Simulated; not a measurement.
# Simulated STM of Pd(110)-(1x3)-I, hollow site, part 2 of 3

Wanted: filled- and empty-state images of Pd(110)-(1x3)-I, hollow site.

Plane-wave DFT, PBE, built-in PAW (the session's first sound run).

So far, work function, upper face (eV): step 2 (relaxing the slab) 4.41.

## (3) Band densities for the images

This step: plane-wave DFT, PBE, built-in PAW; Tersoff-Hamann images.

In the Tersoff-Hamann model the current follows the density of the states between the Fermi level and the bias, at the tip's place. That density is a faint tail, so the mesh is dense, empty bands are added and converged tightly, and narrow windows give the spectrum.

The input, input.yaml:

```yaml
crystal:
  lattice:
    - [11.67, 0.0, 0.0]
    - [0.0, 2.7506453788, 0.0]
    - [0.0, 0.0, 24.038495526]
  atoms:
    - { symbol: Pd, position: [1.7e-09, 0.0, 0.3535995001] }
    - { symbol: Pd, position: [0.3333333317, 0.0, 0.3535995001] }
    - { symbol: Pd, position: [0.6666666667, 0.0, 0.3535995001] }
    - { symbol: Pd, position: [0.1666666667, 0.5, 0.410812843] }
    - { symbol: Pd, position: [0.5000000017, 0.5, 0.410812843] }
    - { symbol: Pd, position: [0.8333333317, 0.5, 0.410812843] }
    - { symbol: Pd, position: [-0.0020949091, 0.0, 0.4697362472] }
    - { symbol: Pd, position: [0.3354282424, 0.0, 0.4697362472] }
    - { symbol: Pd, position: [0.6666666667, 0.0, 0.4706293321] }
    - { symbol: Pd, position: [0.1666666667, 0.5, 0.526616813] }
    - { symbol: Pd, position: [0.4959045513, 0.5, 0.5322447859] }
    - { symbol: Pd, position: [0.837428782, 0.5, 0.5322447859] }
    - { symbol: Pd, position: [0.0043600392, 0.0, 0.5890774127] }
    - { symbol: Pd, position: [0.3289732941, 0.0, 0.5890774127] }
    - { symbol: Pd, position: [0.6666666667, 0.0, 0.5839512486] }
    - { symbol: I, position: [0.1666666667, 0.5, 0.6640497616] }
kpoints:
  mp_grid: { grid: [6, 22, 1] }
hamiltonian:
  xc: pbe
scf:
  occupations: { method: fermi_dirac, width: 0.05 }
  convergence: { dr2_threshold: 1.0e-09 }
  n_extra_bands: 31
efield:
  axis: 3
  dipole_correction: true
  ramp_position: 0.97
  ramp_width: 0.06
output:
  band_densities:
    - { e_range: [-0.1, 0] }
    - { e_range: [-0.5, 0] }
    - { e_range: [-1.0, 0] }
    - { e_range: [0, 0.1] }
    - { e_range: [0, 0.5] }
    - { e_range: [0, 1.0] }
    - { e_range: [-2.0, -1.8] }
    - { e_range: [-1.8, -1.6] }
    - { e_range: [-1.6, -1.4] }
    - { e_range: [-1.4, -1.2] }
    - { e_range: [-1.2, -1.0] }
    - { e_range: [-1.0, -0.8] }
    - { e_range: [-0.8, -0.6] }
    - { e_range: [-0.6, -0.4] }
    - { e_range: [-0.4, -0.2] }
    - { e_range: [-0.2, 0.0] }
    - { e_range: [0.0, 0.2] }
    - { e_range: [0.2, 0.4] }
    - { e_range: [0.4, 0.6] }
    - { e_range: [0.6, 0.8] }
    - { e_range: [0.8, 1.0] }
    - { e_range: [1.0, 1.2] }
    - { e_range: [1.2, 1.4] }
    - { e_range: [1.4, 1.6] }
    - { e_range: [1.6, 1.8] }
    - { e_range: [1.8, 2.0] }
  band_residual_tolerance: 0.0001
  dos: { projected: true, e_range: [-5, 4] }
  write_potential: true
  write_density: true
  volumetric_format: npy
```

Command:

```bash
dft run input.yaml --threads 4 --pin off --max-ram 12288MiB --backend cpu --events-out ev --progress --plain --runs-dir out
```

Numbers of over 12 decimals in the logs are rounded to 6 here.

The log of the run:

```text
[...]
Crystal: 16 atoms, lattice volume = 771.636 Å³
Basis set: ecut = 420 eV, 15135 PW (Γ)
Bands: 175, of which v1, the nominal top of the filled ones, is band 144 counted from 1 (143 counted from 0)
Symmetry: 4 space group operations
[...]
k-points: 48 of 132
[...]
SCF iter   1: F=—  HF=-112099.680956 eV  |F-HF|=—  |Δ(HF+E_count)|=         —  Δρ=8.58e-3  dr2=2.45e0  ethr=1.77e-3  p=0.084 e·Å  D=1.97e-2 V/Å  ΔV_dip=-0.47 eV  dr2_dipole=1.80e-5  V_vac-E_F(+/−)=4.11/4.58 eV  ⟨swp⟩=7.8  Hψ=36575  notcnv=0  defer=415
[...]
SCF iter  15: F=-112099.594123 eV  HF=-112099.594123 eV  |F-HF|=2.47e-10  |Δ(HF+E_count)|=   6.59e-9  Δρ=1.10e-7  dr2=2.63e-10  ethr=1.00e-12  p=0.076 e·Å  D=1.78e-2 V/Å  ΔV_dip=-0.43 eV  dr2_dipole=9.71e-13  V_vac-E_F(+/−)=4.39/4.82 eV  ⟨swp⟩=19.3  Hψ=42780  notcnv=0
SCF 1 converged in 15 iterations: F = -112099.594123 eV  dr2 = 2.63e-10
[...]
WARN: The output density's exchange-correlation potential varies sharply where the density is thin. Do not read a vacuum level from v_tot or v_xc, or from such a field of the output density. On a cell that repeats whose density bears no net charge and no dipole along the vacuum's axis use v_es (v_loc + v_h of the components); under efield.dipole_correction with no amplitude use v_es + v_field, which holds any externa [...]
SCF converged after 15 iterations
Free energy (F): -112099.594123 eV
[...]
Internal energy: -112099.292914 eV  (E = F + TS)
E sigma→0 (E₀):  -112099.443519 eV
Entropy (-TS):   -0.301210 eV (-18.826 meV/atom)
Fermi energy:    2.966930 eV
Dipole field:    D = 0.017796 V/Å  (p = 0.075887 e·Å, saw-weighted, corrected)
Work function:   Φ+ = 4.3902 eV   Φ− = 4.8180 eV
[...]
--- Band table (eV; the first three rows and the last of 48) ---
  k-point 0: bands = [... 140 lower, 2.7432, 2.7803, 2.8320, 2.8552, 2.9737, 2.9742, 3.0433, 3.0923, ... 27 higher]
  k-point 1: bands = [... 140 lower, 2.7513, 2.7514, 2.8291, 2.9096, 2.9309, 2.9524, 2.9821, 3.0222, ... 27 higher]
  k-point 2: bands = [... 140 lower, 2.7544, 2.7562, 2.8336, 2.8661, 2.8669, 2.9407, 2.9736, 3.0126, ... 27 higher]
  k-point 47: bands = [... 140 lower, 3.0862, 3.0891, 3.1021, 3.1260, 5.4113, 5.4195, 5.5782, 5.6525, ... 27 higher]
--- Band densities, each state counted as filled ---
  window                                       electrons  max residual (eV)  cut levels
  e_range: [-0.1, 0]                            3.878788             2.9e-6           0
  e_range: [-0.5, 0]                           20.181818             2.9e-6           0
  e_range: [-1, 0]                             37.560606             2.9e-6           0
  e_range: [0, 0.1]                             3.803030             1.3e-5           0
  e_range: [0, 0.5]                             7.575758             3.5e-5           0
  e_range: [0, 1]                              10.121212             3.8e-5           0
  e_range: [-2, -1.8]                           6.666667             2.1e-6           0
  e_range: [-1.8, -1.6]                         6.318182             2.1e-6           0
  e_range: [-1.6, -1.4]                         6.166667             2.1e-6           0
  e_range: [-1.4, -1.2]                         6.545455             2.1e-6           0
  e_range: [-1.2, -1]                           7.136364             2.2e-6           0
  e_range: [-1, -0.8]                           5.939394             2.1e-6           0
  e_range: [-0.8, -0.6]                         7.242424             2.0e-6           0
  e_range: [-0.6, -0.4]                         8.000000             2.1e-6           0
  e_range: [-0.4, -0.2]                         8.636364             2.2e-6           0
  e_range: [-0.2, 0]                            7.742424             2.9e-6           0
  e_range: [0, 0.2]                             6.030303             3.0e-5           0
  e_range: [0.2, 0.4]                           1.196970             3.4e-5           0
  e_range: [0.4, 0.6]                           0.909091             3.5e-5           0
  e_range: [0.6, 0.8]                           0.530303             3.8e-5           0
  e_range: [0.8, 1]                             1.454545             3.5e-5           0
  e_range: [1, 1.2]                             0.590909             2.1e-5           0
  e_range: [1.2, 1.4]                           0.848485             2.8e-5           0
  e_range: [1.4, 1.6]                           0.681818             3.7e-5           0
  e_range: [1.6, 1.8]                           1.136364             3.1e-5           0
  e_range: [1.8, 2]                             0.848485             3.2e-5           0
```

Run time: 6.7 min. Hardware: 4 threads of Arm Neoverse V1, shared host; peak memory 7 GiB; 26 min of CPU time.

In the SCF lines HF is the Harris–Foulkes energy and dr2 the Hartree energy of the density residual, in eV; the loop may stop once dr2 is under the threshold and the program's other checks hold. Hψ counts applications of the Hamiltonian.

Numbers from this step:

```
energy at zero smearing        : -112099.4435 eV
work function, upper face      : 4.390 eV
work function, lower face      : 4.818 eV
dipole along the normal        : 0.07589 e·Å
decay constant at -0.1 V       : 1.247 Å⁻¹
decay constant at -0.5 V       : 1.245 Å⁻¹
decay constant at -1 V         : 1.251 Å⁻¹
decay constant at +0.1 V       : 1.199 Å⁻¹
decay constant at +0.5 V       : 1.175 Å⁻¹
decay constant at +1 V         : 1.093 Å⁻¹
step between the vacuum levels : -0.4278 eV
```

Tip height over the top atom over a1 and a2. Constant current at the density 6.626e-07 e/Å^3, sample bias +0.1 V.

Ten even steps from '0' (2.46 Å) to '9' (4.56 Å):
```
789999988753100000000000246
789999998753100000000000246
789999998753100000000000246
789999998753100000000000246
789999998753100000000000246
789999998753100000000000246
789999998753100000000000246
789999998753100000000000246
789999998753100000000000246
789999998753100000000000246
789999998753100000000000246
789999998753100000000000246
789999998753100000000000246
789999998753100000000000246
789999998753100000000000246
789999998753100000000000246
789999998753100000000000246
789999998753100000000000246
789999988753100000000000246
789999988753100000000000246
```
Columns: a1 from 0 to 0.975; rows upwards: a2 from 0 to 0.95.

Tip height over the top atom over a1 and a2. Constant current at the density 7.768e-07 e/Å^3, sample bias -0.1 V.

Values in Å, 12 rows by 16 columns, each cell a mean:
```
4.08 4.32 4.44 4.43 4.29 4.03 3.57 2.92 2.42 2.34 2.41 2.39 2.33 2.54 3.16 3.73
4.10 4.34 4.45 4.44 4.31 4.04 3.59 2.94 2.42 2.34 2.40 2.39 2.32 2.56 3.18 3.75
4.12 4.35 4.47 4.46 4.32 4.07 3.61 2.96 2.43 2.33 2.39 2.37 2.32 2.57 3.20 3.77
4.14 4.37 4.49 4.48 4.34 4.09 3.64 2.99 2.43 2.31 2.37 2.36 2.31 2.59 3.23 3.80
4.16 4.39 4.50 4.49 4.36 4.10 3.66 3.01 2.44 2.30 2.36 2.34 2.30 2.60 3.25 3.81
4.16 4.39 4.50 4.50 4.36 4.11 3.67 3.02 2.44 2.30 2.35 2.34 2.30 2.60 3.26 3.82
4.16 4.39 4.50 4.49 4.36 4.11 3.66 3.01 2.44 2.30 2.35 2.34 2.30 2.60 3.26 3.82
4.15 4.38 4.49 4.48 4.35 4.09 3.65 3.00 2.44 2.31 2.37 2.35 2.30 2.59 3.24 3.80
4.13 4.36 4.48 4.47 4.33 4.08 3.63 2.98 2.43 2.32 2.38 2.36 2.31 2.58 3.22 3.78
4.11 4.34 4.46 4.45 4.31 4.05 3.60 2.95 2.42 2.33 2.40 2.38 2.32 2.56 3.19 3.76
4.09 4.33 4.44 4.44 4.30 4.03 3.58 2.93 2.42 2.34 2.41 2.39 2.33 2.55 3.17 3.74
4.08 4.32 4.44 4.43 4.29 4.03 3.57 2.92 2.42 2.35 2.41 2.40 2.33 2.54 3.15 3.73
```
Columns: a1 from 0 to 0.975; rows upwards: a2 from 0 to 0.95.

Tip height over the top atom over a1 and a2. Constant current at the density 2.917e-06 e/Å^3, sample bias -0.5 V.

Values in Å, 12 rows by 16 columns, each cell a mean:
```
4.09 4.32 4.44 4.43 4.29 4.04 3.61 3.06 2.68 2.62 2.66 2.65 2.61 2.78 3.25 3.75
4.10 4.33 4.45 4.44 4.31 4.05 3.62 3.07 2.68 2.61 2.65 2.64 2.60 2.78 3.26 3.77
4.12 4.35 4.46 4.46 4.32 4.07 3.64 3.08 2.68 2.61 2.65 2.64 2.60 2.79 3.28 3.78
4.14 4.37 4.48 4.47 4.34 4.08 3.66 3.10 2.68 2.60 2.64 2.63 2.59 2.79 3.30 3.80
4.15 4.38 4.49 4.48 4.35 4.10 3.67 3.11 2.69 2.60 2.63 2.62 2.59 2.80 3.31 3.82
4.15 4.38 4.49 4.49 4.35 4.10 3.68 3.11 2.69 2.59 2.63 2.62 2.59 2.80 3.31 3.82
4.15 4.38 4.49 4.49 4.35 4.10 3.67 3.11 2.69 2.59 2.63 2.62 2.59 2.80 3.31 3.82
4.14 4.37 4.48 4.48 4.34 4.09 3.66 3.10 2.69 2.60 2.64 2.63 2.59 2.79 3.30 3.81
4.13 4.36 4.47 4.46 4.33 4.07 3.65 3.09 2.68 2.60 2.64 2.63 2.60 2.79 3.29 3.79
4.11 4.34 4.45 4.45 4.31 4.06 3.63 3.08 2.68 2.61 2.65 2.64 2.60 2.78 3.27 3.77
4.09 4.33 4.44 4.43 4.30 4.04 3.61 3.07 2.68 2.61 2.66 2.64 2.61 2.78 3.26 3.76
4.09 4.32 4.44 4.43 4.29 4.03 3.60 3.06 2.68 2.62 2.66 2.65 2.61 2.78 3.25 3.75
```
Columns: a1 from 0 to 0.975; rows upwards: a2 from 0 to 0.95.

Tip height over the top atom over a1 and a2. Constant current at the density 4.284e-06 e/Å^3, sample bias -1 V.

Ten even steps from '_' (2.70 Å) to '@' (4.50 Å):
```
##%%@@@@@@@@@@@@%%##++==::..__________________..--++**
##%%@@@@@@@@@@@@%%##++==::..__________________..--++**
##%%@@@@@@@@@@@@%%##++==::..__________________..--++**
##%%@@@@@@@@@@@@%%##++==::..__________________..--++**
##%%@@@@@@@@@@@@%%##**==::..__________________..--++**
##%%@@@@@@@@@@@@%%##**==::..__________________..--++**
##%%@@@@@@@@@@@@%%##**==::..__________________..--++**
##%%@@@@@@@@@@@@%%##**==::..__________________..--++**
##%%@@@@@@@@@@@@%%##**==::..__________________..--++**
##%%@@@@@@@@@@@@%%##**==::..__________________..--++**
##%%@@@@@@@@@@@@%%##**==::..__________________..--++**
##%%@@@@@@@@@@@@%%##**==::..__________________..--++**
##%%@@@@@@@@@@@@%%##**==::..__________________..--++**
##%%@@@@@@@@@@@@%%##**==::..__________________..--++**
##%%@@@@@@@@@@@@%%##**==::..__________________..--++**
##%%@@@@@@@@@@@@%%##++==::..__________________..--++**
##%%@@@@@@@@@@@@%%##++==::..__________________..--++**
##%%@@@@@@@@@@@@%%##++==::..__________________..--++**
##%%@@@@@@@@@@@@%%##++==::..__________________..--++**
##%%@@@@@@@@@@%%%%##++==::..__________________..--++**
```
Columns: a1 from 0 to 0.975; rows upwards: a2 from 0 to 0.95.

Density over a1 and a2. Constant height 4 Å over the top atom, sample bias -0.1 V.

Ten even steps from '0' (0.02 × 1e-6 e/Å³) to '9' (3.12 × 1e-6 e/Å³):
```
235677653210000000000000001
235777653210000000000000001
245788753210000000000000001
245788754210000000000000011
246788764210000000000000011
246899864210000000000000011
246899864210000000000000012
346899864210000000000000012
346899864210000000000000012
346899864210000000000000012
346899864210000000000000012
346899864210000000000000012
246899864210000000000000012
246899864210000000000000011
246788764210000000000000011
245788754210000000000000011
245788753210000000000000001
235777653210000000000000001
235677653210000000000000001
235677653210000000000000001
```
Columns: a1 from 0 to 0.975; rows upwards: a2 from 0 to 0.95.

Local density of states 4 A over the top atom against energy, zero at the Fermi level; values in e/(Å³ eV):

| energy (eV) | mean over the cell | over I (atom 16) | over Pd (atom 13) |
| --- | --- | --- | --- |
| -1.90 | 1.5e-6 | 7.0e-6 | 1.2e-6 |
| -1.70 | 2.6e-6 | 1.2e-5 | 2.3e-6 |
| -1.50 | 1.3e-6 | 5.3e-6 | 1.4e-6 |
| -1.30 | 1.6e-6 | 6.9e-6 | 1.4e-6 |
| -1.10 | 2.2e-6 | 8.9e-6 | 2.1e-6 |
| -0.90 | 2.3e-6 | 9.7e-6 | 1.9e-6 |
| -0.70 | 1.6e-6 | 5.4e-6 | 1.8e-6 |
| -0.50 | 5.2e-6 | 1.8e-5 | 5.9e-6 |
| -0.30 | 5.6e-6 | 2.2e-5 | 6.0e-6 |
| -0.10 | 6.7e-6 | 2.7e-5 | 6.6e-6 |
| -0.05 | 7.8e-6 | 3.2e-5 | 7.8e-6 |
| 0.05 | 6.6e-6 | 2.8e-5 | 6.1e-6 |
| 0.10 | 5.8e-6 | 2.6e-5 | 5.2e-6 |
| 0.30 | 4.2e-6 | 1.7e-5 | 4.0e-6 |
| 0.50 | 5.6e-6 | 1.4e-5 | 6.0e-6 |
| 0.70 | 5.6e-6 | 1.7e-5 | 6.3e-6 |
| 0.90 | 1.1e-5 | 3.3e-5 | 1.4e-5 |
| 1.10 | 9.9e-6 | 2.8e-5 | 1.3e-5 |
| 1.30 | 1.5e-5 | 4.9e-5 | 1.8e-5 |
| 1.50 | 1.8e-5 | 6.0e-5 | 2.1e-5 |
| 1.70 | 2.5e-5 | 9.3e-5 | 2.8e-5 |
| 1.90 | 2.6e-5 | 9.5e-5 | 2.9e-5 |

States from 0 to 1 eV. Table of planar mean of the window's density by height over the top atom:

| height over the top atom (Å) | planar mean of the window's density (e/Å³) |
| --- | --- |
| 1.50 | 0.00139 |
| 1.75 | 8.3e-4 |
| 2.00 | 4.9e-4 |
| 2.25 | 2.9e-4 |
| 2.50 | 1.7e-4 |
| 2.75 | 9.8e-5 |
| 3.00 | 5.7e-5 |
| 3.25 | 3.3e-5 |
| 3.50 | 1.9e-5 |
| 3.75 | 1.1e-5 |
| 4.00 | 6.5e-6 |
| 4.25 | 3.7e-6 |
| 4.50 | 2.2e-6 |
| 4.75 | 1.3e-6 |
| 5.00 | 7.3e-7 |
| 5.25 | 4.2e-7 |
| 5.50 | 2.5e-7 |
| 5.75 | 1.5e-7 |
| 6.00 | 8.6e-8 |
| 6.25 | 5.1e-8 |
| 6.50 | 3.1e-8 |
| 6.75 | 1.9e-8 |

Projected DOS per atom over height of the atomic layer and energy from the Fermi level. Layers: Pd3 Pd3 Pd3 Pd3 Pd3 I from below.

Ten even steps from '0' (0.01 states/eV) to '9' (3.24 states/eV), each cell a mean:
```
000000
000001
000000
000000
000001
000000
000000
000001
000000
555541
976782
864681
856571
834481
856671
767671
565651
574750
255531
267533
158623
012102
```
Columns: height of the atomic layer (Å) from 8.5 to 16.0 (not evenly spaced); rows upwards: energy from the Fermi level (eV) from -4.97 to 3.92.

Band density in the ca plane at fractional y = 0.500, with atoms of Pd and I within 0.2 Å of it.

Ten steps, logarithmic in the rise over the least value, from '0' (0.00 Å⁻³) to '9' (0.18 Å⁻³), each cell a mean:
```
00011100000000000001000000000000000000000000
00000122221001233310000000000000000000000000
00001267774102678851000000000000000000000000
00001368985103689851000000000000000000000000
00001368885103798741000000000000000000000000
00011245553102455420000000000000000000000000
00111111110000111100100000000000000000000000
00111100000100000011000000000000000000000000
00111100000000000001100000000000000000000000
00111123221001232210000000000000000000000000
00001267764103676631000000000000000000000000
00001369985103799741000000000000000000000000
00001368885103689852000000000000000000000000
00001245553002456631000000000000000000000000
00011011110000111100000000000000000000000000
00011100000000000011000000000000000000000000
00011100000000000000100011110000000000000000
00000122221001323310001233321000000000000000
00001257764115778741013444432100000000000000
00001378985115899851134423332100000000000000
00001378885115999851024433332100000000000000
00000245553113656531012444432100000000000000
00000011110000111100000123221000000000000000
00011100000000000011000001100000000000000000
```
Columns run along c (16.0 Å, from fractional 0.29 to 0.96 of the cell), rows up along a (11.7 Å). Atoms in or near the plane, at fractional coordinates: Pd at (0.41, 0.17), Pd at (0.41, 0.50), Pd at (0.41, 0.83), Pd at (0.53, 0.17), Pd at (0.53, 0.50), Pd at (0.53, 0.84), I at (0.66, 0.17).

Band density in the ca plane at fractional y = 0.500, with atoms of Pd and I within 0.2 Å of it.

Ten steps, logarithmic in the rise over the least value, from '0' (0.00 Å⁻³) to '9' (0.79 Å⁻³), each cell a mean:
```
01111100000111000011110000000000000000000000
01111123331001233310110000000000000000000000
00001357874103688752000000000000000000000000
00001479986214799963100000000000000000000000
00001479985214799852100000000000000000000000
00111246653102456521100000000000000000000000
01111112211111121111111000000000000000000000
01111110001111000111111000000000000000000000
01111110001111000111111000000000000000000000
00111123431001233211110000000000000000000000
00001357874103677641100000000000000000000000
00001479986214899862100000000000000000000000
00001479985204799862100000000000000000000000
00111246653102466531000000000000000000000000
01111111211111122111110000000000000000000000
11111110001111000011110000000000000000000000
11111100000111000011100011110000000000000000
01111123331001333210001233321000000000000000
00011367874114778741013333332100000000000000
00012589996226999852123323332100000000000000
00012479986225899852023323332100000000000000
00111246653113566531012334331100000000000000
01111111211001111101100122211000000000000000
11111110001111000011110001100000000000000000
```
Columns run along c (16.0 Å, from fractional 0.29 to 0.96 of the cell), rows up along a (11.7 Å). Atoms in or near the plane, at fractional coordinates: Pd at (0.41, 0.17), Pd at (0.41, 0.50), Pd at (0.41, 0.83), Pd at (0.53, 0.17), Pd at (0.53, 0.50), Pd at (0.53, 0.84), I at (0.66, 0.17).

Band density in the ca plane at fractional y = 0.500, with atoms of Pd and I within 0.2 Å of it.

Values in Å⁻³, 13 rows by 16 columns, each cell a mean:
```
0.0 0.0 0.0 0.0 0.0 0.0 0.0 0.0 0.0 0.0 0.0 0.0 0.0 0.0 0.0 0.0
0.0 0.0 0.5 0.5 0.0 0.6 0.5 0.0 0.0 0.0 0.0 0.0 0.0 0.0 0.0 0.0
0.0 0.0 0.6 0.6 0.0 0.6 0.5 0.0 0.0 0.0 0.0 0.0 0.0 0.0 0.0 0.0
0.0 0.0 0.0 0.0 0.0 0.0 0.0 0.0 0.0 0.0 0.0 0.0 0.0 0.0 0.0 0.0
0.0 0.0 0.0 0.0 0.0 0.0 0.0 0.0 0.0 0.0 0.0 0.0 0.0 0.0 0.0 0.0
0.0 0.0 0.2 0.2 0.0 0.2 0.2 0.0 0.0 0.0 0.0 0.0 0.0 0.0 0.0 0.0
0.0 0.0 0.8 0.8 0.0 0.9 0.7 0.0 0.0 0.0 0.0 0.0 0.0 0.0 0.0 0.0
0.0 0.0 0.1 0.1 0.0 0.2 0.1 0.0 0.0 0.0 0.0 0.0 0.0 0.0 0.0 0.0
0.0 0.0 0.0 0.0 0.0 0.0 0.0 0.0 0.0 0.0 0.0 0.0 0.0 0.0 0.0 0.0
0.0 0.0 0.1 0.1 0.0 0.1 0.1 0.0 0.0 0.0 0.0 0.0 0.0 0.0 0.0 0.0
0.0 0.0 0.7 0.7 0.1 1.1 0.6 0.0 0.0 0.0 0.0 0.0 0.0 0.0 0.0 0.0
0.0 0.0 0.3 0.3 0.0 0.5 0.2 0.0 0.0 0.0 0.0 0.0 0.0 0.0 0.0 0.0
0.0 0.0 0.0 0.0 0.0 0.0 0.0 0.0 0.0 0.0 0.0 0.0 0.0 0.0 0.0 0.0
```
Columns run along c (16.0 Å, from fractional 0.29 to 0.96 of the cell), rows up along a (11.7 Å). Atoms in or near the plane, at fractional coordinates: Pd at (0.41, 0.17), Pd at (0.41, 0.50), Pd at (0.41, 0.83), Pd at (0.53, 0.17), Pd at (0.53, 0.50), Pd at (0.53, 0.84), I at (0.66, 0.17).

By hand: a state at energy E under a flat barrier decays with κ = 0.512 √(barrier in eV) Å⁻¹. For the window at +0.1 V the mean barrier is 4.39 − (+0.05) = 4.34 eV, so κ = 1.07 Å⁻¹ for states at the zone centre; the fit gives 1.20 Å⁻¹. It is larger, as for states with momentum along the surface, which decay faster.

Over the biases and setpoints the corrugation runs from 1.3 to 2.2 Å.

(Part 2 of 3 ends here.)

[Logs are printed without paths, hosts, clocks, repeated set-up lines and the standing remarks that a program may print on its own settings, such as how far it seeks lower states.]

[Hosts, paths, dates, database ids (printed as entryN), source tags and the programs' standing remarks are cut or masked in the printed files.]
